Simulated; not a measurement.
# PW (Pnma): electron–phonon coupling and resistivity

Aim: how strongly do electrons couple to phonons in PW (Pnma), and what resistivity does that give?

Calculated with an electronic-structure code; DFT PBEsol, scalar-relativistic, plane waves, PAW; PAW set soft_1.

## (1) Set-up

Symmetry: Pnma, No. 62, orthorhombic system. The conventional cell has a = 5.717 Å, b = 3.238 Å, c = 6.219 Å, α = 90.00°, β = 90.00°, γ = 90.00°. P has 5 W at 2.36 to 2.51 Å nearest. Nearest to W lie 5 P at 2.36 to 2.51 Å. Farther neighbours are not listed.

## (2) Rough relaxation

Large forces or a large pressure at the start call for a first relaxation with loose thresholds.

Contents of input.yaml:

```yaml
crystal:
  lattice:
    - [5.717, 0.0, 0.0]
    - [0.0, 3.238, 0.0]
    - [0.0, 0.0, 6.219]
  atoms:
    - { symbol: P, position: [0.8, 0.75, 0.62] }
    - { symbol: P, position: [0.2, 0.25, 0.38] }
    - { symbol: P, position: [0.7, 0.25, 0.12] }
    - { symbol: P, position: [0.3, 0.75, 0.88] }
    - { symbol: W, position: [0.0, 0.75, 0.175] }
    - { symbol: W, position: [0.0, 0.25, 0.825] }
    - { symbol: W, position: [0.5, 0.25, 0.675] }
    - { symbol: W, position: [0.5, 0.75, 0.325] }
kpoints:
  mp_grid: { grid: [4, 6, 4] }
hamiltonian:
  xc: pbesol
  pseudopotentials: { kind: paw, paw: { folder: soft_1 }, xc_functional: pbe }
scf:
  occupations: { method: gaussian, width: 0.1 }
output:
  forces: true
  stress: true
  eigenvalues: true
relax:
  adjacent_minimum: "off"
  f_tol: 0.05
  max_steps: 80
  cell: { stress_tol: 0.5 }
```

On the command line:

```
> dft run input.yaml --threads 16 --pin off --max-ram 92160MiB --backend cuda --events-out ev --progress --plain --runs-dir out --max-vram 78GiB
```

Numbers of over 12 decimals in the logs are rounded to 6 here.

The log of the run:

```text
The last accepted step is kept in <dir> (removed where the run ends without a failure and the disk answers)
Engine: dft, aarch64-unknown-linux-gnu
Pseudopotentials: kind: paw
Pseudopotential: P, paw, valence charge 5, recommended cutoff 420 eV (normal), soft_1/P.paw
Pseudopotential: W, paw, valence charge 14, recommended cutoff 420 eV (normal), soft_1/W.paw
Functional definition: PBEsol
  exchange = pbesol_x
  correlation = pbesol_c
concurrent solve slots: 12 of 16 are kept, ahead of what memory takes: no pass of the eigensolver takes more rounds on 12
[...]
Crystal: 8 atoms, lattice volume = 115.124 Å³
Basis set: ecut = 420 eV, 2249 PW (Γ), exchange–correlation on 80×48×90 points (8 copies of the dense FFT grid, shifted against one another)
Bands: 46, of which v1, the nominal top of the filled ones, is band 38 counted from 1 (37 counted from 0)
Symmetry: 8 space group operations
Space group: Pnma (ITA 62), of the structure as read, at distance tolerance 4.9e-5 Å
k-points: 36 of 96
Non-local potential: P, projectors of the file, l = 0: 2, l = 1: 2, l = 2: 1
Non-local potential: W, projectors of the file, l = 0: 3, l = 1: 2, l = 2: 2, l = 3: 1
PAW form: soft (Blöchl's): semilocal exchange-correlation on the pseudo side does not see the compensation charge
PAW frozen core: P, regenerated for the run's functional, and the local potential with it (the file was generated under x = pbe(κ = 0.804, μ = 0.219515), c = pbe(β = 0.066725))
PAW frozen core: W, regenerated for the run's functional, and the local potential with it (the file was generated under x = pbe(κ = 0.804, μ = 0.219515), c = pbe(β = 0.066725))
PAW one-centre angular grid: P, 110 points (default); XC on 64 Gauss nodes
PAW one-centre angular grid: W, 590 points (default); XC on 64 Gauss nodes
Initial density: superposition of atomic densities (chi_scale 0.1, normalization cell, long waves kept (reshape's long-wave potential 0.00 eV rms))
Initial wavefunctions: pseudopotential atomic-orbital guess
[...]
Functional: x = pbesol(κ = 0.804, μ = 0.123457), c = pbesol(β = 0.046)
SCF iter   1: F=—  HF=-43992.894913 eV  |F-HF|=—  |Δ(HF+E_count)|=         —  Δρ=5.26e-2  dr2=3.19e0  ethr=3.10e-3  ⟨swp⟩=6.2  Hψ=7225  notcnv=0
preconditioner: auto → Kerker (q_TF=auto, 2.546 Å⁻¹)  [metal: Δε(μ)=0.013 eV  Ē_g=7.419 eV  σ=0.100 eV  W_gap=0.07  n_scr=38 (ndim 8)  ℏωp=23.0 eV  f_vac=0.000  D(μ)=6.12/eV (n_scr^D=68)]
SCF iter   2: F=—  HF=-43992.120463 eV  |F-HF|=—  |Δ(HF+E_count)|=   7.74e-1  Δρ=3.13e-2  dr2=1.16e0  ethr=3.10e-3  ⟨swp⟩=2.0  Hψ=2136  notcnv=0  defer=76
[...]
SCF iter   8: F=-43991.707630 eV  HF=-43991.707630 eV  |F-HF|=3.78e-10  |Δ(HF+E_count)|=  7.28e-12  Δρ=1.03e-6  dr2=1.35e-9  ethr=5.06e-11  ⟨swp⟩=2.0  Hψ=4969  notcnv=0
SCF 1 converged in 8 iterations: F = -43991.707630 eV  dr2 = 1.35e-9
  greatest PAW one-centre occupation: 0.999 electrons in one spin orbital (limit 2), on the W atom at site 7 (counted from 0), in its partial waves of l = 0
relax step   1: F+E_penalty+E_count = -43991.70763037 eV  Δ(F+E_penalty+E_count) = +0.000e0 eV  max|allowed force component| = 2.911e0 eV/Å  Δτ_max = 0.0000 Å  P = +15.779 GPa  Ω = 115.124 Å³  (8 SCF iters, dr2 threshold 1.00e-7 eV, accepted)
concurrent solve slots: 12 of 16 are kept, ahead of what memory takes: no pass of the eigensolver takes more rounds on 12
[...]
Crystal: 8 atoms, lattice volume = 119.360 Å³
Basis set: ecut = 420 eV, 2341 PW (Γ), exchange–correlation on 80×48×90 points (8 copies of the dense FFT grid, shifted against one another)
[...]
iter 1 solved again at ethr=5.77e-4 eV; its pass at ethr=3.10e-3 eV (dr2=4.38e-1 eV) is discarded
SCF iter   1: F=—  HF=-43993.706151 eV  |F-HF|=—  |Δ(HF+E_count)|=         —  Δρ=1.72e-2  dr2=4.40e-1  ethr=5.77e-4  ⟨swp⟩=1.0  Hψ=8943  notcnv=0
preconditioner: auto → Kerker (q_TF=auto, 2.531 Å⁻¹)  [metal: Δε(μ)=0.008 eV  Ē_g=7.034 eV  σ=0.100 eV  W_gap=0.05  n_scr=38 (ndim 8)  ℏωp=22.5 eV  f_vac=0.000  D(μ)=4.96/eV (n_scr^D=38)]
SCF iter   2: F=—  HF=-43993.631734 eV  |F-HF|=—  |Δ(HF+E_count)|=   7.44e-2  Δρ=9.89e-3  dr2=1.50e-1  ethr=5.77e-4  ⟨swp⟩=1.0  Hψ=1658  notcnv=0
[...]
SCF 2 converged in 6 iterations: F = -43993.592306 eV  dr2 = 1.09e-7
[...]
SCF 3 converged in 6 iterations: F = -43994.017739 eV  dr2 = 5.82e-8
[...]
SCF 4 converged in 6 iterations: F = -43994.016147 eV  dr2 = 2.06e-8
[...]
SCF 5 converged in 6 iterations: F = -43994.218585 eV  dr2 = 4.15e-9
[...]
SCF 6 converged in 6 iterations: F = -43994.231642 eV  dr2 = 8.98e-10
[...]
SCF 7 converged in 6 iterations: F = -43994.233893 eV  dr2 = 1.87e-10
[...]
SCF 8 converged in 7 iterations: F = -43994.233657 eV  dr2 = 1.61e-15
[...]
SCF converged after 7 iterations
Free energy (F): -43994.233657 eV
Harris-Foulkes:  -43994.233657 eV  (|F-HF|=7.28e-12)
Internal energy: -43994.216648 eV  (E = F + TS)
E sigma→0 (E₀):  -43994.225152 eV
Entropy (-TS):   -0.017010 eV (-2.126 meV/atom)
Fermi energy:    18.208417 eV
--- Per-component energies (eV) ---
  E_band       = -370.981556
  E_kinetic    = 1988.695290
  E_local      = -3153.508691  (includes V_loc(G=0)·N_el)
  E_nonlocal   = 35.478221
  E_hartree    = 1314.960792
  E_xc         = -1363.552640
  E_vxc        = -1183.725081  (∫ρ·V_xc dr)
  E_paw        = -35977.840552  (= ΣΔE_a)
  E_vpaw       = -687.843488  (= ΣTr[D̂ρ^β])
  E_aug_tail   = 0.000609  (compensation charges beyond the density's cutoff)
  E_ewald      = -6839.521492
  E_core_change = 1.071816  (= ΣΔE_core)
  E_smearing   = -0.017010  (= −TS)
  E_closure    = 0.000000  (closes the sum)
  Σ components = -43994.233657   (vs F -43994.233657, Δ=0.00e0)
--- Forces (eV/Å), atoms counted from 1 ---
  atom   1  P      0.01047912     0.00000000    -0.00898396
  atom   2  P     -0.01047912    -0.00000000     0.00898396
  atom   3  P     -0.01047912    -0.00000000    -0.00898396
  atom   4  P      0.01047912     0.00000000     0.00898396
  atom   5  W     -0.00217237     0.00000000     0.01991252
  atom   6  W      0.00217237    -0.00000000    -0.01991252
  atom   7  W      0.00217237     0.00000000     0.01991252
  atom   8  W     -0.00217237    -0.00000000    -0.01991252
  max |Σ_I F_I| component: 6.94e-18 eV/Å
--- Stress (GPa, compression-positive) ---
       -0.031599      -0.000000       0.000000
       -0.000000       0.021320      -0.000000
        0.000000      -0.000000       0.232098
  P = ⅓ Tr σ = 0.0739 GPa (0.739 kbar)
--- Band table (eV; the first three rows and the last of 36) ---
  k-point 0: bands = [... 34 lower, 17.2226, 17.2270, 17.3625, 17.6133, 17.6683, 18.7694, 19.0990, 19.4108, ... 4 higher]
  k-point 1: bands = [... 34 lower, 16.3555, 16.6414, 17.1735, 17.7646, 17.9138, 18.4542, 18.8609, 19.6804, ... 4 higher]
  k-point 2: bands = [... 34 lower, 16.4695, 16.4695, 16.7954, 16.7954, 18.3789, 18.3789, 19.2038, 19.2038, ... 4 higher]
  k-point 35: bands = [... 34 lower, 16.1233, 16.1233, 18.6304, 18.6304, 18.6304, 18.6304, 20.4629, 20.4629, ... 4 higher]
--- Relaxed structure (7 steps of the walk, 6 accepted, 1 SCFs on fresh bases) ---
  F+E_penalty+E_count = -43994.23365707 eV   max|allowed force component| = 1.991e-2 eV/Å   (the final SCF, on the basis selected at the relaxed cell)
  cell:  # Å, volume = 114.3982 Å³
    - [5.695631, 0.0, 0.0]
    - [0.0, 3.238671, 0.0]
    - [0.0, 0.0, 6.201697]
  atoms:
    - { symbol: P, position: [0.817517, 0.750000, 0.565662] }
    - { symbol: P, position: [0.182483, 0.250000, 0.434338] }
    - { symbol: P, position: [0.682483, 0.250000, 0.065662] }
    - { symbol: P, position: [0.317517, 0.750000, 0.934338] }
    - { symbol: W, position: [-0.013809, 0.750000, 0.187699] }
    - { symbol: W, position: [0.013809, 0.250000, 0.812301] }
    - { symbol: W, position: [0.513809, 0.250000, 0.687699] }
    - { symbol: W, position: [0.486191, 0.750000, 0.312301] }
```

The job ended after 5.2 s (1 × NVIDIA GB200 with 16 threads of Arm Neoverse V2, shared host; peak memory 1.1 GiB; 29 s of CPU time).

The steps of the relaxation:

```csv
step,energy less that of the first step (eV),largest force component (eV/Å),pressure (GPa),volume (Å³)
1,0.0000,2.9108,15.78,115.12
2,-1.8847,1.3680,-4.35,119.36
3,-2.3101,1.1428,0.99,114.56
4,-2.3085,0.5499,0.83,113.22
5,-2.5110,0.1474,-1.28,115.41
6,-2.5240,0.0999,-0.21,114.54
7,-2.5263,0.0199,0.08,114.40
8,-2.5260,0.0199,0.07,114.40
```

The log counts 1 steps on a newly chosen plane-wave basis, not all of them marked here; energy and pressure can jump at such steps. Relaxation step 4 was tried and not accepted.

Forces are held to the 8 operations that the run works with; a distortion that breaks them can't arise in this run.

```csv
"conventional cell, symmetrised",before,after,change
a (Å),5.717,5.696,-0.4 %
b (Å),3.238,3.239,+0.0 %
c (Å),6.219,6.202,-0.3 %
volume (Å³/atom),14.39,14.30,-0.6 %
```

The atoms that moved most (Å, as changes of fractional coordinates times the final cell):

```csv
atom,dx,dy,dz,length
P3,-0.100,0.000,-0.337,0.351
P2,-0.100,0.000,0.337,0.351
P4,0.100,0.000,0.337,0.351
P1,0.100,0.000,-0.337,0.351
W7,0.079,0.000,0.079,0.111
W8,-0.079,0.000,-0.079,0.111
W6,0.079,0.000,-0.079,0.111
W5,-0.079,0.000,0.079,0.111
```

This step gave:

| Property | Result |
| --- | --- |
| pressure | 0.07394 GPa |
| volume per atom | 14.30 Å³/atom |
| metallic on mesh | yes |
| gap on the k-mesh | 0 eV |

The largest force is now 0.020 eV/Å and the largest stress component 0.23 GPa.

## (3) Relaxing cell and atoms

The structure is brought to rest under this functional.

input.yaml, the sections that differ from step 2:

```yaml
crystal:
  lattice:
    - [5.6956307469, 0.0, 0.0]
    - [0.0, 3.2386707172, 0.0]
    - [0.0, 0.0, 6.201696643]
  atoms:
    - { symbol: P, position: [0.8175170605, 0.75, 0.5656620398] }
    - { symbol: P, position: [0.1824829395, 0.25, 0.4343379602] }
    - { symbol: P, position: [0.6824829395, 0.25, 0.0656620398] }
    - { symbol: P, position: [0.3175170605, 0.75, 0.9343379602] }
    - { symbol: W, position: [-0.0138091931, 0.75, 0.1876991459] }
    - { symbol: W, position: [0.0138091931, 0.25, 0.8123008541] }
    - { symbol: W, position: [0.5138091931, 0.25, 0.6876991459] }
    - { symbol: W, position: [0.4861908069, 0.75, 0.3123008541] }
kpoints:
  mp_grid: { grid: [6, 8, 4] }
relax:
  adjacent_minimum: "off"
  f_tol: 0.005
  max_steps: 80
  cell: { stress_tol: 0.05 }
# hamiltonian, scf, output: as in step 2
```

The log of the run:

```text
[the first part of the log is left out]
  atom   2  P      0.00085635    -0.00000000    -0.00060254
  atom   3  P      0.00085635    -0.00000000     0.00060254
  atom   4  P     -0.00085635     0.00000000    -0.00060254
  atom   5  W      0.00042302    -0.00000000    -0.00085672
  atom   6  W     -0.00042302     0.00000000     0.00085672
  atom   7  W     -0.00042302    -0.00000000    -0.00085672
  atom   8  W      0.00042302     0.00000000     0.00085672
  max |Σ_I F_I| component: 4.34e-18 eV/Å
--- Stress (GPa, compression-positive) ---
[...]
cell:  # Å, volume = 114.2333 Å³
    - [5.690962, 0, 0]
    - [0, 3.226979, 0]
    - [0, 0, 6.220291]
  atoms:
    - { symbol: P, position: [0.818235, 0.750000, 0.565039] }
    - { symbol: P, position: [0.181765, 0.250000, 0.434961] }
    - { symbol: P, position: [0.681765, 0.250000, 0.065039] }
    - { symbol: P, position: [0.318235, 0.750000, 0.934961] }
    - { symbol: W, position: [-0.013386, 0.750000, 0.188081] }
    - { symbol: W, position: [0.013386, 0.250000, 0.811919] }
    - { symbol: W, position: [0.513386, 0.250000, 0.688081] }
    - { symbol: W, position: [0.486614, 0.750000, 0.311919] }
[key lines of the parts left out:]
P = ⅓ Tr σ = -0.0274 GPa (-0.274 kbar)
```

It took 4.9 s on 1 × NVIDIA GB200 with 16 threads; peak memory 1.1 GiB; 12 s of CPU time.

The steps of the relaxation:

```csv
step,energy less that of the first step (eV),largest force component (eV/Å),pressure (GPa),volume (Å³)
1,0.0000,0.0465,-0.01,114.40
2,-0.0001,0.0369,-0.24,114.27
3,-0.0022,0.0245,0.00,114.25
4,-0.0023,0.0156,0.02,114.23
5,-0.0023,0.0009,-0.03,114.23
6,-0.0022,0.0009,-0.03,114.23
```

The log counts 1 steps on a newly chosen plane-wave basis, not all of them marked here; energy and pressure can jump at such steps.

```csv
"conventional cell, symmetrised",before,after,change
a (Å),5.696,5.691,-0.1 %
b (Å),3.239,3.227,-0.4 %
c (Å),6.202,6.220,+0.3 %
volume (Å³/atom),14.30,14.28,-0.1 %
```

Numbers from this step:

* pressure: -0.02743 GPa
* volume per atom: 14.28 Å³/atom

The largest force is now 8.6e-4 eV/Å and the largest stress component 0.037 GPa.

## (4) Relaxing tightly for phonons

Phonons are second derivatives about the minimum, so the remaining forces must be small: the thresholds are tightened.

Contents of input.yaml:

```yaml
crystal:
  lattice:
    - [5.6909619378, 0.0, 0.0]
    - [0.0, 3.2269792904, 0.0]
    - [0.0, 0.0, 6.2202906297]
  atoms:
    - { symbol: P, position: [0.8182351094, 0.75, 0.5650386959] }
    - { symbol: P, position: [0.1817648906, 0.25, 0.4349613041] }
    - { symbol: P, position: [0.6817648906, 0.25, 0.0650386959] }
    - { symbol: P, position: [0.3182351094, 0.75, 0.9349613041] }
    - { symbol: W, position: [-0.0133862115, 0.75, 0.1880810624] }
    - { symbol: W, position: [0.0133862115, 0.25, 0.8119189376] }
    - { symbol: W, position: [0.5133862115, 0.25, 0.6880810624] }
    - { symbol: W, position: [0.4866137885, 0.75, 0.3119189376] }
kpoints:
  mp_grid: { grid: [6, 8, 5] }
hamiltonian:
  xc: pbesol
  pseudopotentials: { kind: paw, paw: { folder: soft_1 }, xc_functional: pbe }
scf:
  occupations: { method: methfessel_paxton, width: 0.2 }
output:
  forces: true
  stress: true
  eigenvalues: true
relax:
  adjacent_minimum: "off"
  f_tol: 0.001
  max_steps: 60
  cell: { stress_tol: 0.01 }
```

The log of the run:

```text
[the first part of the log is left out]
  atom   2  P     -0.00057296     0.00000000     0.00011519
  atom   3  P     -0.00057296    -0.00000000    -0.00011519
  atom   4  P      0.00057296     0.00000000     0.00011519
  atom   5  W      0.00012279     0.00000000     0.00038573
  atom   6  W     -0.00012279     0.00000000    -0.00038573
  atom   7  W     -0.00012279     0.00000000     0.00038573
  atom   8  W      0.00012279    -0.00000000    -0.00038573
  max |Σ_I F_I| component: 5.20e-18 eV/Å
--- Stress (GPa, compression-positive) ---
[...]
cell:  # Å, volume = 114.2049 Å³
    - [5.687842, 0, 0]
    - [0, 3.226644, 0]
    - [0, 1.0360406010072166e-19, 6.222804]
  atoms:
    - { symbol: P, position: [0.818298, 0.750000, 0.564924] }
    - { symbol: P, position: [0.181702, 0.25, 0.435076] }
    - { symbol: P, position: [0.681702, 0.25, 0.064924] }
    - { symbol: P, position: [0.318298, 0.750000, 0.935076] }
    - { symbol: W, position: [-0.013285, 0.750000, 0.188030] }
    - { symbol: W, position: [0.013285, 0.25, 0.811970] }
    - { symbol: W, position: [0.513285, 0.25, 0.688030] }
    - { symbol: W, position: [0.486715, 0.750000, 0.311970] }
[key lines of the parts left out:]
P = ⅓ Tr σ = 0.0001 GPa (0.001 kbar)
```

It took 4.1 s on 1 × NVIDIA GB200 with 16 threads; peak memory 1.2 GiB.

Little changed from the start: no atom moved by 0.005 Å and no cell edge by 0.1 %.

This step gave:

| Property | Result |
| --- | --- |
| pressure | 5.30e-5 GPa |

The largest force is now 5.7e-4 eV/Å and the largest stress component 3.0e-4 GPa, small enough for phonons.

(Part 1 of 3 ends here.)

[Logs are printed without paths, hosts, clocks, repeated set-up lines and the standing remarks that a program may print on its own settings, such as how far it seeks lower states.]

[Hosts, paths, dates, database ids (printed as entryN), source tags and the programs' standing remarks are cut or masked in the printed files.]
